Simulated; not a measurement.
# KTaSe3 (built on the sites of a database entry of KTaO3): following an unstable mode

Aim: this structure of KTaSe3 (built on the sites of a database entry of KTaO3) is to be tested for unstable modes, and one is followed downhill.

Program: an electronic-structure code. Level of theory: DFT LDA, scalar-relativistic, plane waves, PAW. Results are calculated unless marked as measured.

The structure was built from a prototype and need not be the compound's stable phase.

**1. The starting structure**

Symmetry: Pm-3m, No. 221, cubic system. Conventional cell: a = 4.998 Å, b = 4.998 Å, c = 4.998 Å, α = 90.00°, β = 90.00°, γ = 90.00°. Nearest to K lie 12 Se at 3.53 Å. Nearest to Ta lie 6 Se at 2.50 Å. Se has 2 Ta at 2.50 Å and 4 K at 3.53 Å nearest. Farther neighbours and most contacts between anions are not listed.

**2. The dispersion**

The cell comes from relaxations at this level that are not shown. Stability and thermal properties need the whole zone. Linear response on a 2×2×2 q mesh gives force constants as far as a supercell of that size would.

Input file input.yaml:

```yaml
crystal:
  lattice:
    - [4.9981413134, 0.0, 0.0]
    - [0.0, 4.9981413134, 0.0]
    - [0.0, 0.0, 4.9981413134]
  atoms:
    - { symbol: K, position: [0.5, 0.5, 0.5] }
    - { symbol: Ta, position: [0.0, 0.0, 0.0] }
    - { symbol: Se, position: [0.5, 0.0, 0.0] }
    - { symbol: Se, position: [0.0, 0.5, 0.0] }
    - { symbol: Se, position: [0.0, 0.0, 0.5] }
kpoints:
  mp_grid: { grid: [6, 6, 6] }
hamiltonian:
  xc: lda
scf:
  occupations: { method: methfessel_paxton, width: 0.15 }
output:
  eigenvalues: true
phonons:
  method: dfpt
  qmesh: [2, 2, 2]
  temperatures: { t_max: 1000, t_step: 50 }
  qpath:
    path:
      - [[0.0, 0.0, 0.0], [0.0, 0.5, 0.0], [0.5, 0.5, 0.0], [0.0, 0.0, 0.0], [0.5, 0.5, 0.5], [0.0, 0.5, 0.0]]
      - [[0.5, 0.5, 0.5], [0.5, 0.5, 0.0]]
    npoints: 10
```

Started as:

```
> dft run input.yaml --threads 8 --pin off --max-ram 14336MiB --backend cpu --events-out ev --progress --plain --runs-dir out
```

Numbers of over 12 decimals in the logs are rounded to 6 here.

Log:

```text
Engine: dft, x86_64-unknown-linux-gnu
Pseudopotentials: kind: paw
Pseudopotential: K, paw, valence charge 9, recommended cutoff 420 eV (normal), K.paw
Pseudopotential: Ta, paw, valence charge 13, recommended cutoff 420 eV (normal), Ta.paw
Pseudopotential: Se, paw, valence charge 16, recommended cutoff 420 eV (normal), Se.paw
Functional definition: SPW92
  exchange = slater_x
  correlation = pw_c
Crystal: 5 atoms, lattice volume = 124.861 Å³
Basis set: ecut = 420 eV, 2469 PW (Γ), exchange–correlation on 72×72×72 points (8 copies of the dense FFT grid, shifted against one another)
Bands: 42, of which v1, the nominal top of the filled ones, is band 35 counted from 1 (34 counted from 0)
Symmetry: 48 space group operations
k-points: 20 of 216
Non-local potential: K, projectors of the file, l = 0: 3, l = 1: 2, l = 2: 2
Non-local potential: Ta, projectors of the file, l = 0: 3, l = 1: 2, l = 2: 2, l = 3: 1
Non-local potential: Se, projectors of the file, l = 0: 2, l = 1: 2, l = 2: 3, l = 3: 1
PAW form: soft (Blöchl's): semilocal exchange-correlation on the pseudo side does not see the compensation charge
PAW frozen core: K, regenerated for the run's functional, and the local potential with it (the file was generated under x = pbe(κ = 0.804, μ = 0.219515), c = pbe(β = 0.066725))
PAW frozen core: Ta, regenerated for the run's functional, and the local potential with it (the file was generated under x = pbe(κ = 0.804, μ = 0.219515), c = pbe(β = 0.066725))
PAW frozen core: Se, regenerated for the run's functional, and the local potential with it (the file was generated under x = pbe(κ = 0.804, μ = 0.219515), c = pbe(β = 0.066725))
PAW one-centre angular grid: K, 110 points (default); XC on 64 Gauss nodes
PAW one-centre angular grid: Ta, 590 points (default); XC on 64 Gauss nodes
PAW one-centre angular grid: Se, 590 points (default); XC on 64 Gauss nodes
Initial density: superposition of atomic densities (neutral atoms: chi_scale 0, normalization atom), corrected by the library's trained network
Initial wavefunctions: pseudopotential atomic-orbital guess
Functional: x = slater, c = lda
SCF iter   1: F=—  HF=-27332.562336 eV  |F-HF|=—  |Δ(HF+E_count)|=         —  Δρ=5.05e-3  dr2=2.08e-2  ethr=1.77e-3  ⟨swp⟩=6.9  Hψ=3155  notcnv=0
preconditioner: auto → Resta (q_TF=auto, 2.477 Å⁻¹)  ε∞=4.2  [insulator: Δε(μ)=0.262 eV  Ē_g=10.137 eV  σ=0.150 eV  W_gap=0.79  n_scr=26 (ndim 8)  ℏωp=18.2 eV  f_vac=0.050  D(μ)=0.60/eV (n_scr^D=0)  ε∞_Penn≈4.2]
SCF iter   2: F=—  HF=-27332.559732 eV  |F-HF|=—  |Δ(HF+E_count)|=   2.60e-3  S|Δr|=    0.00e0  Δρ=2.76e-3  dr2=4.77e-3  ethr=2.97e-5  ⟨swp⟩=2.7  Hψ=1544  notcnv=0
SCF iter   3: F=—  HF=-27332.559103 eV  |F-HF|=—  |Δ(HF+E_count)|=   6.29e-4  S|Δr|=    0.00e0  Δρ=1.07e-3  dr2=1.31e-3  ethr=6.82e-6  ⟨swp⟩=2.4  Hψ=1452  notcnv=0
SCF iter   4: F=—  HF=-27332.558946 eV  |F-HF|=—  |Δ(HF+E_count)|=   1.57e-4  S|Δr|=    0.00e0  Δρ=1.75e-4  dr2=7.92e-5  ethr=1.88e-6  ⟨swp⟩=2.0  Hψ=883  notcnv=0
SCF iter   5: F=—  HF=-27332.558945 eV  |F-HF|=—  |Δ(HF+E_count)|=   9.06e-7  S|Δr|=    0.00e0  Δρ=4.62e-5  dr2=4.44e-6  ethr=1.13e-7  ⟨swp⟩=2.0  Hψ=1005  notcnv=0
SCF iter   6: F=—  HF=-27332.558942 eV  |F-HF|=—  |Δ(HF+E_count)|=   2.72e-6  S|Δr|=    0.00e0  Δρ=1.63e-5  dr2=4.38e-7  ethr=6.34e-9  ⟨swp⟩=2.0  Hψ=1481  notcnv=0
SCF iter   7: F=—  HF=-27332.558942 eV  |F-HF|=—  |Δ(HF+E_count)|=   1.61e-7  S|Δr|=    0.00e0  Δρ=5.46e-6  dr2=4.45e-8  ethr=6.26e-10  ⟨swp⟩=2.0  Hψ=1480  notcnv=0
SCF iter   8: F=—  HF=-27332.558942 eV  |F-HF|=—  |Δ(HF+E_count)|=   2.42e-8  S|Δr|=    0.00e0  Δρ=1.49e-6  dr2=2.18e-9  ethr=6.35e-11  ⟨swp⟩=2.0  Hψ=1480  notcnv=0
SCF iter   9: F=—  HF=-27332.558942 eV  |F-HF|=—  |Δ(HF+E_count)|=  1.46e-11  S|Δr|=    0.00e0  Δρ=1.79e-7  dr2=4.14e-11  ethr=3.12e-12  ⟨swp⟩=2.0  Hψ=1056  notcnv=0
SCF iter  10: F=-27332.558942 eV  HF=-27332.558942 eV  |F-HF|=3.64e-12  |Δ(HF+E_count)|=  3.64e-12  S|Δr|=    0.00e0  Δρ=3.82e-8  dr2=2.36e-12  ethr=1.00e-12  ⟨swp⟩=8.6  Hψ=4195  notcnv=0
SCF 1 converged in 10 iterations: F = -27332.558942 eV  dr2 = 2.36e-12
  greatest PAW one-centre occupation: 1.000 electrons in one spin orbital (limit 2), on the Ta atom at site 1 (counted from 0), in its partial waves of l = 0
Initial density: read from a saved state, or passed on in memory by an earlier SCF of this step, an earlier step, the calling program or the single point that the run made first
iter 1 solved again at ethr=2.02e-7 eV; its pass at ethr=3.10e-3 eV (dr2=1.41e-4 eV) is discarded
SCF iter   1: F=—  HF=-27332.558945 eV  |F-HF|=—  |Δ(HF+E_count)|=         —  Δρ=5.49e-7  dr2=1.67e-10  ethr=2.02e-7  ⟨swp⟩=3.0  Hψ=5116  notcnv=0
eigensolver tolerance schedule: the retry pair's looser diagonalisation over-reported the residual by 844023.13 of it (diagonalisation noise at an unbounded share of the residual, at the tolerance the schedule requests for it); recorded, not acted on — ethr = c·dr2/N_el stays at c = 1.0e-1
preconditioner: auto → Resta (q_TF=auto, 2.477 Å⁻¹)  ε∞=4.2  [insulator: Δε(μ)=0.261 eV  Ē_g=10.168 eV  σ=0.150 eV  W_gap=0.79  n_scr=26 (ndim 8)  ℏωp=18.2 eV  f_vac=0.043  D(μ)=0.38/eV (n_scr^D=0)  ε∞_Penn≈4.2]
SCF iter   2: F=—  HF=-27332.558942 eV  |F-HF|=—  |Δ(HF+E_count)|=   2.61e-6  S|Δr|=    0.00e0  Δρ=2.72e-7  dr2=8.04e-11  ethr=1.00e-12  ⟨swp⟩=3.8  Hψ=2308  notcnv=0
SCF iter   3: F=—  HF=-27332.558942 eV  |F-HF|=—  |Δ(HF+E_count)|=  4.37e-11  S|Δr|=    0.00e0  Δρ=1.76e-7  dr2=1.87e-11  ethr=1.00e-12  ⟨swp⟩=1.0  Hψ=840  notcnv=0
SCF iter   4: F=-27332.558942 eV  HF=-27332.558942 eV  |F-HF|=7.28e-12  |Δ(HF+E_count)|=  7.28e-12  S|Δr|=    0.00e0  Δρ=1.19e-7  dr2=7.90e-12  ethr=1.00e-12  ⟨swp⟩=4.2  Hψ=2185  notcnv=0
SCF 2 converged in 4 iterations: F = -27332.558942 eV  dr2 = 7.90e-12
phonons: the bands overlap, so this run is a metal and interpolates without the dipole-dipole term. If the crystal is really an insulator or semiconductor, its LO-TO splitting is missing
NSCF: frozen V_eff on 20 k-points
NSCF: frozen V_eff on 64 k-points
DFPT response loops at q = (0, 0, 0) (fractional): preconditioner auto → Kerker (q_TF=auto, 2.477 Å⁻¹) (partly filled bands, converged f_vac=0.043); β = 1.00, the filter's whole step (`scf.mixing.beta` (0.50) is not read by the response loops under this deck's `scf.mixing.preconditioner`; to damp them name `kerker` or `kerker_dos`, under which they read `scf.mixing.beta`, and type it under 1.00, their step now; both keys bind the ground state too); Broyden in place of MSR1
NSCF: frozen V_eff on 128 k-points
DFPT response loops at q = (0, 0, -0.5) (fractional): mixed as the last ones told, above
NSCF: frozen V_eff on 128 k-points
DFPT response loops at q = (0, -0.5, -0.5) (fractional): mixed as the last ones told, above
NSCF: frozen V_eff on 128 k-points
DFPT response loops at q = (-0.5, -0.5, -0.5) (fractional): mixed as the last ones told, above
SCF converged after 10 iterations
Stability not checked: this state was not tested for a lower state beside it, because cold or Methfessel-Paxton smearing, or corrected tetrahedra, fill the levels in a way that the test cannot read (fill_not_monotonic; see scf.lower_state_search)
Free energy (F): -27332.558942 eV
Harris-Foulkes:  -27332.558942 eV  (|F-HF|=3.64e-12)
Internal energy: -27332.566350 eV  (E = F + TS)
E sigma→0 (E₀):  -27332.560794 eV
Entropy (-TS):   0.007408 eV (1.482 meV/atom)
Fermi energy:    8.671122 eV
Step filling:    the computed levels leave a gap of 0.2614 eV = 1.7 smearing widths at the electron count; against every level under it full and every level over it empty, smearing changes F+E_penalty+E_count by +2.296 meV and its σ→0 estimate by +0.445 meV
--- Per-component energies (eV) ---
  E_band       = -1450.006868
  E_kinetic    = 981.051639
  E_local      = -9345.679454  (includes V_loc(G=0)·N_el)
  E_nonlocal   = -1734.220485
  E_hartree    = 4409.706466
  E_xc         = -662.426773
  E_vxc        = -665.441628  (∫ρ·V_xc dr)
  E_paw        = -14370.799676  (= ΣΔE_a)
  E_vpaw       = 494.871909  (= ΣTr[D̂ρ^β])
  E_aug_tail   = -0.001753  (compensation charges beyond the density's cutoff)
  E_ewald      = -6617.364804
  E_core_change = 7.168490  (= ΣΔE_core)
  E_smearing   = 0.007408  (= −TS)
  E_closure    = -0.000000  (closes the sum)
  Σ components = -27332.558942   (vs F -27332.558942, Δ=0.00e0)
--- Band table (eV; the first three rows and the last of 20) ---
  k-point 0: bands = [... 31 lower, 7.2655, 7.6500, 7.6500, 7.6500, 8.0642, 8.0642, 8.0642, 10.0378, ... 3 higher]
  k-point 1: bands = [... 31 lower, 7.0792, 7.0850, 7.6658, 7.7619, 7.7619, 8.8866, 8.8866, 10.0599, ... 3 higher]
  k-point 2: bands = [... 31 lower, 6.1152, 6.7750, 7.6982, 7.7387, 7.7387, 10.0052, 10.0052, 10.0891, ... 3 higher]
  k-point 19: bands = [... 31 lower, 3.9303, 8.7858, 8.7858, 8.7858, 10.7367, 10.7367, 10.7367, 11.8400, ... 3 higher]
--- Phonons (Γ-DFPT): 4 representative perturbations + reference (Σ response iterations 12) ---
  ASR residual: 2.393e-5 → 0.000e0 eV/Å²; symmetrization residual: 1.052e-5 eV/Å²
  ASR residual per site (eV/Å²): 1.79e-5 2.39e-5 8.77e-6 8.77e-6 8.77e-6
  Γ frequencies (cm⁻¹): 0.00 0.00 0.00 51.97 51.97 51.97 70.83 70.83 70.83 81.21 81.21 81.21 232.20 232.20 232.20
--- Phonons (arbitrary-q DFPT): 4 irreducible q on the 2×2×2 mesh ---
  q = [0.0000, 0.0000, 0.0000] (star 1, of the zone-centre solve; hermiticity 1.66e-6, symmetrization 4.13e-12): -0.00 0.00 0.00 51.97 51.97 51.97 70.83 70.83 70.83 81.21 81.21 81.21 232.20 232.20 232.20
  q = [0.0000, 0.0000, -0.5000] (star 3, 9 solved perturbations in 504 linear systems a pass and spin channel, the states on 64 of 216 k-point pairs; hermiticity 7.67e-7, symmetrization 2.50e-12): 14.40 14.40 66.57 66.57 66.65 66.65 82.05 83.65 93.69 95.18 95.18 152.79 230.49 230.49 270.04
  q = [0.0000, -0.5000, -0.5000] (star 3, 9 solved perturbations in 504 linear systems a pass and spin channel, the states on 64 of 216 k-point pairs; hermiticity 1.04e-6, symmetrization 9.59e-13): -49.10 -20.12 66.14 66.14 71.05 91.97 91.97 94.30 94.30 129.33 154.71 154.71 158.28 229.09 287.64
  q = [-0.5000, -0.5000, -0.5000] (star 1, 4 solved perturbations in 184 linear systems a pass and spin channel, the states on 64 of 216 k-point pairs; hermiticity 7.33e-8, symmetrization 4.87e-12): -50.87 -50.87 -50.87 70.89 70.89 70.89 95.94 95.94 130.27 130.27 130.27 155.96 155.96 155.96 303.54
  sum rule: each row above includes the acoustic sum rule's correction from the zone centre's row sums; it moved no ω² by more than (0.35 cm⁻¹)²
  mesh force constants: q→R imaginary residual 2.11e-18; ASR residual 2.393e-5 → 0.000e0 eV/Å²; symmetrization residual 5.329e-15 eV/Å²
  interpolated dispersion: 62 rows × 15 modes
  density of states and harmonic sums: on the 14×14×14 q-mesh, interpolated from the force constants of a 2×2×2 supercell (no non-analytic term)
  largest difference from the sums on the solved wave vectors: F 2.57e-1 eV, S 3.49e-4 and C_V 9.18e-5 eV/K
  zero-point energy: 0.101929 eV/cell   skipped modes (ω ≤ 0): 73, of them read as no rigid motion or as one in doubt: 70 (4.362e-1 modes/cell left out, lowest -50.87 cm⁻¹)   left out of the sums: 2.92e-2 of the cell's modes: C_V's classical limit lies that fraction below 3 k_B per atom; for a crystal, a wire or a layer, F and S can be off by more, and a phonons.interpolated_qmesh denser along its periods is the remedy for the sampling
```

The job ended after 39 s (8 threads of AMD EPYC 9R45 (Zen 5), shared host; peak memory 1.4 GiB; 4.5 min of CPU time).

In the SCF lines HF is the Harris–Foulkes energy and dr2 the Hartree energy of the density residual, in eV; the loop may stop once dr2 is under the threshold and the program's other checks hold. Hψ counts applications of the Hamiltonian.

Numbers from this step:

| Quantity | Value |
| --- | --- |
| volume per atom | 24.97 Å³ |
| gap on the k-mesh | 0 eV |
| sum-rule residual before enforcement | 2.39e-5 eV/Å² |
| lowest frequency on the path | -50.87 cm⁻¹ |
| point group | m-3m |
| highest frequency on the path or at a solved wavevector | 303.5 cm⁻¹ |
| highest optical mode at the zone centre (no LO-TO term) | 232.2 cm⁻¹ |
| lowest optical zone-centre mode | 51.97 cm⁻¹ |
| lowest mode on the q mesh (acoustic modes at Γ apart) | -50.87 cm⁻¹ |

Frequencies (cm⁻¹) solved at each irreducible wavevector; negative means imaginary. Frequencies by wavevector, by row:

```
q in reciprocal lattice units  star  mode 1  mode 2  mode 3  mode 4  mode 13  mode 14  mode 15
                        0 0 0     1       0       0       0      52    232.2    232.2    232.2
                     0 0 -0.5     3    14.4    14.4    66.6    66.6    230.5    230.5      270
                  0 -0.5 -0.5     3   -49.1   -20.1    66.1    66.1    158.3    229.1    287.6
               -0.5 -0.5 -0.5     1   -50.9   -50.9   -50.9    70.9      156      156    303.5
```

Interpolated from a 2×2×2 q mesh. The phonon branches at the labelled points (cm⁻¹):

```csv
point,branch 1,branch 2,branch 3,branch 4,branch 12,branch 13,branch 14,branch 15
Γ,0,0,0,52,81,232,232,232
halfway,18,18,56,56,115,231,231,250
X,14,14,67,67,153,230,230,270
halfway,-6,28,60,68,154,197,230,281
M,-49,-20,66,66,155,158,229,288
halfway,16,32,62,62,119,213,231,268
Γ,0,0,0,52,81,232,232,232
halfway,32,32,46,70,120,204,204,284
R,-51,-51,-51,71,156,156,156,304
halfway,25,32,38,66,155,179,194,294
X,14,14,67,67,153,230,230,270
jump to R,-51,-51,-51,71,156,156,156,304
halfway,-50,30,30,70,155,155,177,300
M,-49,-20,66,66,155,158,229,288
```

Symmetry leaves 4 wavevectors to solve. The lowest mode among them, the acoustic zeros apart, lies at q = (-0.5, -0.5, -0.5) and is imaginary, 50.9i cm⁻¹, so the energy falls along it.

**3. The mode frozen in, largest atomic shift 0 Å**

The mode followed lies at q = (-0.5, -0.5, -0.5) with frequency 50.9i cm⁻¹ and is 3-fold degenerate, the softest among the wavevectors solved. At small amplitude the distorted cell has space group no. 74 by a symmetry search on the positions. The undistorted cell that holds it gives the zero of energy on the same k mesh.

System of this step: KTaSe3 (built on the sites of a database entry of KTaO3). Symmetry: Pm-3m, No. 221, cubic system. The conventional cell has a = 4.998 Å, b = 4.998 Å, c = 4.998 Å, α = 90.00°, β = 90.00°, γ = 90.00°. K has 12 Se at 3.53 Å nearest. Ta has 6 Se at 2.50 Å nearest. Nearest to Se lie 2 Ta at 2.50 Å and 4 K at 3.53 Å. Farther neighbours and most contacts between anions are not listed.

Input file input.yaml:

```yaml
crystal:
  lattice:
    - [4.9981413134, 4.9981413134, 0.0]
    - [4.9981413134, 0.0, 4.9981413134]
    - [4.9981413134, 0.0, -4.9981413134]
  atoms:
    - { symbol: K, position: [0.5, 0.25, 0.75] }
    - { symbol: K, position: [0.5, 0.75, 0.25] }
    - { symbol: Ta, position: [0.0, 0.0, 0.0] }
    - { symbol: Ta, position: [0.0, 0.5, 0.5] }
    - { symbol: Se, position: [0.0, 0.75, 0.75] }
    - { symbol: Se, position: [0.0, 0.25, 0.25] }
    - { symbol: Se, position: [0.5, 0.75, 0.75] }
    - { symbol: Se, position: [0.5, 0.25, 0.25] }
    - { symbol: Se, position: [0.0, 0.75, 0.25] }
    - { symbol: Se, position: [0.0, 0.25, 0.75] }
kpoints:
  mp_grid: { grid: [6, 6, 6] }
hamiltonian:
  xc: lda
scf:
  occupations: { method: methfessel_paxton, width: 0.15 }
output:
  forces: true
  stress: true
  eigenvalues: true
```

Log:

```text
[...]
Crystal: 10 atoms, lattice volume = 249.721 Å³
Basis set: ecut = 420 eV, 4909 PW (Γ)
Bands: 84, of which v1, the nominal top of the filled ones, is band 70 counted from 1 (69 counted from 0)
Symmetry: 96 space group operations
[...]
k-points: 16 of 216
[...]
k-point 0: bands = [... 66 lower, 7.7287, 8.0571, 8.0571, 8.0571, 8.7586, 8.7586, 8.7586, 10.1228, ... 10 higher]
  k-point 1: bands = [... 66 lower, 7.6983, 8.4091, 8.4273, 8.4273, 8.4998, 8.4998, 8.6238, 10.5674, ... 10 higher]
  k-point 2: bands = [... 66 lower, 7.5501, 7.9698, 7.9698, 8.2899, 8.8816, 9.1188, 9.1188, 10.0426, ... 10 higher]
  k-point 15: bands = [... 66 lower, 6.7702, 7.0856, 7.2482, 8.2909, 8.9197, 10.0255, 10.4432, 10.4771, ... 10 higher]
[key lines of the parts left out:]
SCF converged after 7 iterations
Free energy (F): -54665.074817 eV
Fermi energy:    8.485053 eV
P = ⅓ Tr σ = -0.0830 GPa (-0.830 kbar)
```

Wall time 1.3 s (8 threads); peak memory 1.3 GiB; 8 s of CPU time.

Numbers from this step:

| Quantity | Value |
| --- | --- |
| pressure | -0.08305 GPa |
| gap on the k-mesh | 0.05202 eV |
| energy from the undistorted cell | 0 meV/atom |

The run ends at a pressure of -0.08 GPa.

**4. The mode frozen in, largest atomic shift 0.45 Å**

The atoms are moved along the unstable eigenvector, the largest shift by 0.45 Å, with the cell fixed.

Input file input.yaml:

```yaml
crystal:
  lattice:
    - [4.9981413134, 4.9981413134, 0.0]
    - [4.9981413134, 0.0, 4.9981413134]
    - [4.9981413134, 0.0, -4.9981413134]
  atoms:
    - { symbol: K, position: [0.5, 0.25, 0.75] }
    - { symbol: K, position: [0.5, 0.75, 0.25] }
    - { symbol: Ta, position: [0.0, 0.0, 0.0] }
    - { symbol: Ta, position: [0.0, 0.5, 0.5] }
    - { symbol: Se, position: [0.0, 0.7818316382, 0.7181683618] }
    - { symbol: Se, position: [0.0, 0.2181683618, 0.2818316382] }
    - { symbol: Se, position: [0.5, 0.7818316382, 0.7181683618] }
    - { symbol: Se, position: [0.5, 0.2181683618, 0.2818316382] }
    - { symbol: Se, position: [0.0636632763, 0.6863367237, 0.1863367237] }
    - { symbol: Se, position: [-0.0636632763, 0.3136632763, 0.8136632763] }
kpoints:
  mp_grid: { grid: [6, 6, 6] }
hamiltonian:
  xc: lda
scf:
  occupations: { method: methfessel_paxton, width: 0.15 }
output:
  forces: true
  stress: true
  eigenvalues: true
```

Log:

```text
[...]
Crystal: 10 atoms, lattice volume = 249.721 Å³
Basis set: ecut = 420 eV, 4909 PW (Γ)
Bands: 84, of which v1, the nominal top of the filled ones, is band 70 counted from 1 (69 counted from 0)
Symmetry: 8 space group operations
[...]
k-points: 46 of 216
[...]
k-point 0: bands = [... 66 lower, 7.7378, 7.9316, 8.0430, 8.0437, 8.1056, 8.1570, 8.7117, 9.6591, ... 10 higher]
  k-point 1: bands = [... 66 lower, 7.6482, 7.9337, 8.1869, 8.2221, 8.2959, 8.3827, 8.6320, 9.9744, ... 10 higher]
  k-point 2: bands = [... 66 lower, 7.5294, 7.8875, 7.9765, 8.0813, 8.7933, 8.9044, 9.0575, 9.9216, ... 10 higher]
  k-point 45: bands = [... 66 lower, 6.8148, 7.1221, 7.2123, 7.9882, 8.8521, 9.7586, 9.7694, 9.8497, ... 10 higher]
[key lines of the parts left out:]
SCF converged after 7 iterations
Free energy (F): -54665.218735 eV
Fermi energy:    8.273728 eV
P = ⅓ Tr σ = -1.3240 GPa (-13.240 kbar)
```

Wall time 2.9 s (8 threads); peak memory 1.6 GiB.

Numbers from this step:

```
pressure                         : -1.324 GPa
gap on the k-mesh                : 0 eV
energy from the undistorted cell : -14.87 meV/atom
```

The energy, extrapolated to zero smearing, is -14.87 meV/atom against the undistorted cell.

The run ends at a pressure of -1.32 GPa, with forces up to 0.12 eV/Å.

**5. Energy along the mode, all amplitudes (two of the runs are shown above)**

An imaginary frequency means negative curvature, so the energy should fall and then rise again as anharmonic terms take over.

This step gave:

```
depth at the lowest point sampled  : 14.87 meV/atom
largest atomic shift at that point : 0.45 Å
```

Energy from the parent against largest atomic shift:

```csv
largest atomic shift (Å),energy from the parent (meV/atom)
0.000,0
0.040,-0.143
0.080,-0.575
0.140,-1.76
0.220,-4.32
0.320,-8.9
0.450,-14.9
0.600,-10.0
```

Displacement at unit largest shift by atom:

```
atom   x (Å)   y (Å)   z (Å)   size
  K1   0.000   0.000   0.000  0.000
  K2   0.000   0.000   0.000  0.000
 Ta3   0.000   0.000   0.000  0.000
 Ta4   0.000   0.000   0.000  0.000
 Se5   0.000   0.000   0.707  0.707
 Se6   0.000   0.000  -0.707  0.707
 Se7   0.000   0.000   0.707  0.707
 Se8   0.000   0.000  -0.707  0.707
 Se9  -0.707   0.707   0.000  1.000
Se10   0.707  -0.707   0.000  1.000
```

The lowest of the steps tried is at 0.45 Å, 14.9 meV/atom below the parent; the bottom of the well need not coincide with a step.

[end of part 1 of 2]

[Logs are printed without paths, hosts, clocks, repeated set-up lines and the standing remarks that a program may print on its own settings, such as how far it seeks lower states.]

[Hosts, paths, dates, database ids (printed as entryN), source tags and the programs' standing remarks are cut or masked in the printed files.]
